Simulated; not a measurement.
# Simulated STM of V monolayer on Os(0001), started ferromagnetic, part 3 of 3

What would an STM show on V monolayer on Os(0001), started ferromagnetic at several biases?

Plane-wave DFT, PBE, built-in PAW (the session's first sound run).

So far, work function, upper face (eV): step 2 (relaxation, PBE) 4.47; step 3 (images and spectra, PBE) 4.40; step 4 (another functional: hamiltonian.xc = "rpbe") 4.24; step 5 (another functional: hamiltonian.xc = "lda") 4.71.

### Step 7. Varying the input: efield.ramp_width = 0.04 and efield.amplitude = 0.05 (continued)

Tip height over the top atom over a1 and a2. Constant current at the density 9.022e-04 e/Å^3, sample bias -0.7 V.

Values in Å, 12 rows by 16 columns, each cell a mean:
```
2.974 2.979 2.991 3.004 3.011 3.007 2.996 2.983 2.974 2.979 2.991 3.004 3.011 3.007 2.996 2.983
2.980 2.981 2.991 3.004 3.014 3.013 3.005 2.992 2.980 2.981 2.991 3.004 3.014 3.013 3.005 2.992
2.988 2.986 2.992 3.004 3.016 3.018 3.012 3.001 2.988 2.986 2.992 3.004 3.016 3.018 3.012 3.001
2.998 2.992 2.995 3.004 3.016 3.020 3.017 3.009 2.998 2.992 2.995 3.004 3.016 3.020 3.017 3.009
3.004 2.998 2.998 3.004 3.013 3.018 3.018 3.013 3.004 2.998 2.998 3.004 3.013 3.018 3.018 3.013
3.008 3.003 3.001 3.004 3.010 3.014 3.016 3.013 3.008 3.003 3.001 3.004 3.010 3.014 3.016 3.013
3.006 3.004 3.003 3.004 3.006 3.008 3.009 3.009 3.006 3.004 3.003 3.004 3.006 3.008 3.009 3.009
3.002 3.003 3.004 3.004 3.003 3.002 3.001 3.001 3.002 3.003 3.004 3.004 3.003 3.002 3.001 3.001
2.994 2.998 3.002 3.004 3.001 2.997 2.993 2.992 2.994 2.998 3.002 3.004 3.001 2.997 2.993 2.992
2.985 2.992 2.999 3.004 3.001 2.995 2.987 2.983 2.985 2.992 2.999 3.004 3.001 2.995 2.987 2.983
2.977 2.986 2.996 3.004 3.004 2.996 2.986 2.978 2.977 2.986 2.996 3.004 3.004 2.996 2.986 2.978
2.973 2.981 2.993 3.003 3.007 3.000 2.989 2.977 2.973 2.981 2.993 3.003 3.007 3.000 2.989 2.977
```
Columns: a1 from 0 to 0.95; rows upwards: a2 from 0 to 0.95.

Tip height over the top atom over a1 and a2. Constant current at the density 1.097e-03 e/Å^3, sample bias -0.7 V, tip polarisation 0.4 along the up spin.

Ten even steps from '0' (2.981 Å) to '9' (3.018 Å):
```
00246775310024677531
00246776420024677642
11246887531124688753
21246898642124689864
32246899753224689975
43346899864334689986
54346899975434689997
64446799976444679997
65445789986544578998
65445678876544567887
65545677776554567777
65545566666554556666
55544555555554455555
44444444444444444444
34444443333444444333
23445443222344544322
12345542111234554211
01345543100134554310
01245653100124565310
00246664200024666420
```
Columns: a1 from 0 to 0.95; rows upwards: a2 from 0 to 0.95.

Tip height over the top atom over a1 and a2. Constant current at the density 1.261e-03 e/Å^3, sample bias +0.7 V.

Ten even steps from '_' (2.983 Å) to '@' (3.010 Å):
```
____::++##%%%%**==..____::++##%%%%**==..
____::==##%%%%##==::____::==##%%%%##==::
....::==##%%@@%%**--....::==##%%@@%%**--
::::::==##%%@@%%##==::::::==##%%@@%%##==
==----++##%%@@@@%%**==----++##%%@@@@%%**
++====++##%%@@@@%%##++====++##%%@@@@%%##
**++++++##%%@@@@@@%%**++++++##%%@@@@@@%%
##******##%%@@@@@@%%##******##%%@@@@@@%%
%%########%%@@@@@@%%%%########%%@@@@@@%%
%%########%%%%%%%%%%%%########%%%%%%%%%%
%%%%######%%%%%%%%%%%%%%######%%%%%%%%%%
####%%%%%%##############%%%%%%##########
**####%%%%####********####%%%%####******
++**##%%%%##**++====++**##%%%%##**++====
==++####%%##**====--==++####%%##**====--
::==**##%%##**==::::::==**##%%##**==::::
..--++######**==::....--++######**==::..
__::==**####**==::____::==**####**==::__
__..--++##%%##==::____..--++##%%##==::__
____::++##%%##++::______::++##%%##++::__
```
Columns: a1 from 0 to 0.95; rows upwards: a2 from 0 to 0.95.

Tip height over the top atom over a1 and a2. Constant current at the density 9.630e-04 e/Å^3, sample bias +0.7 V, tip polarisation 0.4 along the up spin.

Ten even steps from '0' (2.987 Å) to '9' (3.007 Å):
```
00257886410025788641
00247887420024788742
21247888632124788863
22247898742224789874
43457899864345789986
64467899876446789987
66567899986656789998
86668899988666889998
88778889988877888998
88888888888888888888
88888888888888888888
88888887778888888777
68888876666888887666
66888866446688886644
46788864434678886443
24688864222468886422
23578864212357886421
02468864200246886420
01468874200146887420
00268886200026888620
```
Columns: a1 from 0 to 0.95; rows upwards: a2 from 0 to 0.95.

```
                                                   quantity  this run  earlier run  difference
                              dipole along the normal (e·Å)    0.1122      0.06745       0.045
                                          total moment (μB)     2.285        2.281      0.0035
                             decay constant at -0.7 V (Å⁻¹)     1.130        1.115       0.015
               corrugation at -0.7 V, setpoint from 3 Å (Å)   0.04831      0.04870     -3.9e-4
corrugation at -0.7 V, setpoint from 3 Å, polarised tip (Å)   0.03677      0.03714     -3.7e-4
                             decay constant at +0.7 V (Å⁻¹)     1.070        1.054       0.016
               corrugation at +0.7 V, setpoint from 3 Å (Å)   0.02769      0.02762      6.7e-5
```

The applied field differs between the two, so the dipoles differ in any case.

Besides the dipole, what moves beyond 0.01 in its unit (for the dipole 0.5 % and 5e-5 e·Å, for corrugations under 0.1 Å a tenth of their size): decay constant at +0.7 V (+0.0159 Å⁻¹) and decay constant at -0.7 V (+0.0147 Å⁻¹).

### Step 8. Results

```yaml
work_function: 4.40 eV
filled_states_sample_bias_minus_0p2_v_setpoint_the_mean_density_at_3_a: corrugation 0.032 Å, highest over Os
filled_states_sample_bias_minus_0p2_v_setpoint_the_mean_density_at_5_a: corrugation 0.0038 Å, too flat to name a site
filled_states_sample_bias_minus_0p7_v_setpoint_the_mean_density_at_3_a: corrugation 0.049 Å, highest over Os
filled_states_sample_bias_minus_0p7_v_setpoint_the_mean_density_at_5_a: corrugation 0.0045 Å, too flat to name a site
filled_states_sample_bias_minus_1p5_v_setpoint_the_mean_density_at_3_a: corrugation 0.062 Å, highest over Os
filled_states_sample_bias_minus_1p5_v_setpoint_the_mean_density_at_5_a: corrugation 0.0055 Å, too flat to name a site
empty_states_sample_bias_plus_0p2_v_setpoint_the_mean_density_at_3_a: corrugation 0.034 Å, highest over Os
empty_states_sample_bias_plus_0p2_v_setpoint_the_mean_density_at_5_a: corrugation 0.0039 Å, too flat to name a site
empty_states_sample_bias_plus_0p7_v_setpoint_the_mean_density_at_3_a: corrugation 0.028 Å, highest over Os
empty_states_sample_bias_plus_0p7_v_setpoint_the_mean_density_at_5_a: corrugation 0.0044 Å, too flat to name a site
empty_states_sample_bias_plus_1p5_v_setpoint_the_mean_density_at_3_a: corrugation 0.021 Å, highest over V
empty_states_sample_bias_plus_1p5_v_setpoint_the_mean_density_at_5_a: corrugation 0.0013 Å, too flat to name a site
```

**Reading.** The bright spots lie over Os in the filled states and over Os or, by bias and height, over V in the empty states, with corrugations from 0.0013 to 0.062 Å. Between 3 and 5 Å the density falls as exp(−2κz) with κ from 1.04 to 1.14 Å⁻¹, so the current drops by a factor of 7.9 to 9.9 per ångström. A spin-polarised tip changes the corrugation; over all biases run the largest change is from 0.021 to 0.045 Å. The Tersoff-Hamann model takes an s-wave tip and leaves out forces between tip and sample. The in-plane cell was held at the value typed in, not relaxed. The magnetic order is the one reached from the typed start; other orders were not compared. Spin-orbit coupling is left out, which matters for the bands of elements this heavy.

Measured cost of this study's runs, whether or not they are used above (VOs4, 10 atoms, cutoff 420 eV), all on 8 threads of Arm Neoverse N1, shared host:

| run | level | k-mesh | wall time |
| --- | --- | --- | --- |
| relaxation of atoms | PBE, spin-polarised | 6×12×1 | 3.9 min |
| SCF and DOS | PBE, spin-polarised | 12×24×1 | 8.5 min |
| SCF | RPBE, spin-polarised | 12×24×1 | 6.9 min |
| SCF | LDA, spin-polarised | 12×24×1 | 8.9 min |
| SCF (altered settings) | PBE, spin-polarised | 3×6×1 | 36 s |
| SCF (altered settings) | PBE, spin-polarised | 12×24×1 | 6.4 min |

[Logs are printed without paths, hosts, clocks, repeated set-up lines and the standing remarks that a program may print on its own settings, such as how far it seeks lower states.]

[Hosts, paths, dates, database ids (printed as entryN), source tags and the programs' standing remarks are cut or masked in the printed files.]
